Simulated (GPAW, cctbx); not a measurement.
# What do these deviations say about the bonding?

AgO, F-43m (no. 216), a = 5.0447 Å, b = 5.0447 Å, c = 5.0447 Å, α = 90.00°, β = 90.00°, γ = 90.00°.

| atom | mult. | x | y | z |
| --- | --- | --- | --- | --- |
| Ag1 | 4 | 0 | 0 | 0 |
| O1 | 4 | 1/4 | 3/4 | 3/4 |

The structure was built from the zinc-blende structure type, with a starting volume within about 10 % of a database entry's, and then relaxed; it need not be the stable form.

Absolute values of the static structure factors of the conventional cell from DFT (PBE, GPAW) against free spherical atoms, in electrons:

| hkl | d (Å) | free atoms | crystal |
| --- | --- | --- | --- |
| 111 | 2.913 | 161.04 | 160.73 |
| 020 | 2.522 | 130.29 | 129.11 |
| 022 | 1.784 | 151.10 | 151.27 |
| 131 | 1.521 | 124.60 | 124.67 |
| 222 | 1.456 | 106.65 | 106.81 |
| 040 | 1.261 | 123.68 | 123.83 |
| 133 | 1.157 | 106.53 | 106.70 |
| 042 | 1.128 | 93.58 | 93.81 |
| 242 | 1.030 | 108.36 | 108.38 |
| 333 | 0.971 | 95.55 | 95.44 |

**Question.** Which way does charge move, and which reflections show it best?

Project each element's phase sum on the total phase. |F| rises if density moves to atoms that scatter in phase and falls if it moves to atoms that scatter against it; the rule is for low angles, since changes of shape take over beyond. Where all elements are in phase the terms compete, and the compactness of the donor's and the acceptor's density matters too.

| hkl | Ag in phase | O in phase | change (e) | (%) |
| --- | --- | --- | --- | --- |
| 111 | +4.0 | +0.6 | -0.31 | -0.2 |
| 020 | +4.0 | -4.0 | -1.18 | -0.9 |
| 022 | +4.0 | +4.0 | +0.17 | +0.1 |
| 131 | +4.0 | +0.5 | +0.06 | +0.1 |
| 222 | +4.0 | -4.0 | +0.16 | +0.1 |
| 040 | +4.0 | +4.0 | +0.14 | +0.1 |
| 133 | +4.0 | +0.4 | +0.17 | +0.2 |
| 042 | +4.0 | -4.0 | +0.23 | +0.2 |

Low-angle reflections that set elements apart and change by more than 0.05 e: 111 and 020. The signs fit a gain of density on O and a loss on Ag. The best witness is 020, -0.9 %, where O enters with -4.0. The real-space density agrees: Voronoi charges Ag +0.37, O -0.37 e. The shortest bond, Ag–O, has Δρ = +0.01 e/Å³ at its midpoint, low for a shared bond; with the charge transfer this is a polar contact.

Run times and hardware (AgO), on shared hosts:

| program | run | level | atoms | k-mesh | cutoff | hardware | wall time |
| --- | --- | --- | --- | --- | --- | --- | --- |
| GPAW | relaxation | PBE | 2 | 5×5×5 | 900 eV | 4 MPI ranks of Arm Neoverse V1 | 12 s |
| GPAW | SCF and density | PBE | 2 | 6×6×6 | 550 eV | 4 MPI ranks of Arm Neoverse V1 | 5.2 s |
| cctbx | structure factors | – | – | – | – | 1 thread of Arm Neoverse V1 | 0.37 s |

Each time is that of one step. Some steps read the files of earlier runs, which need not all be listed here.
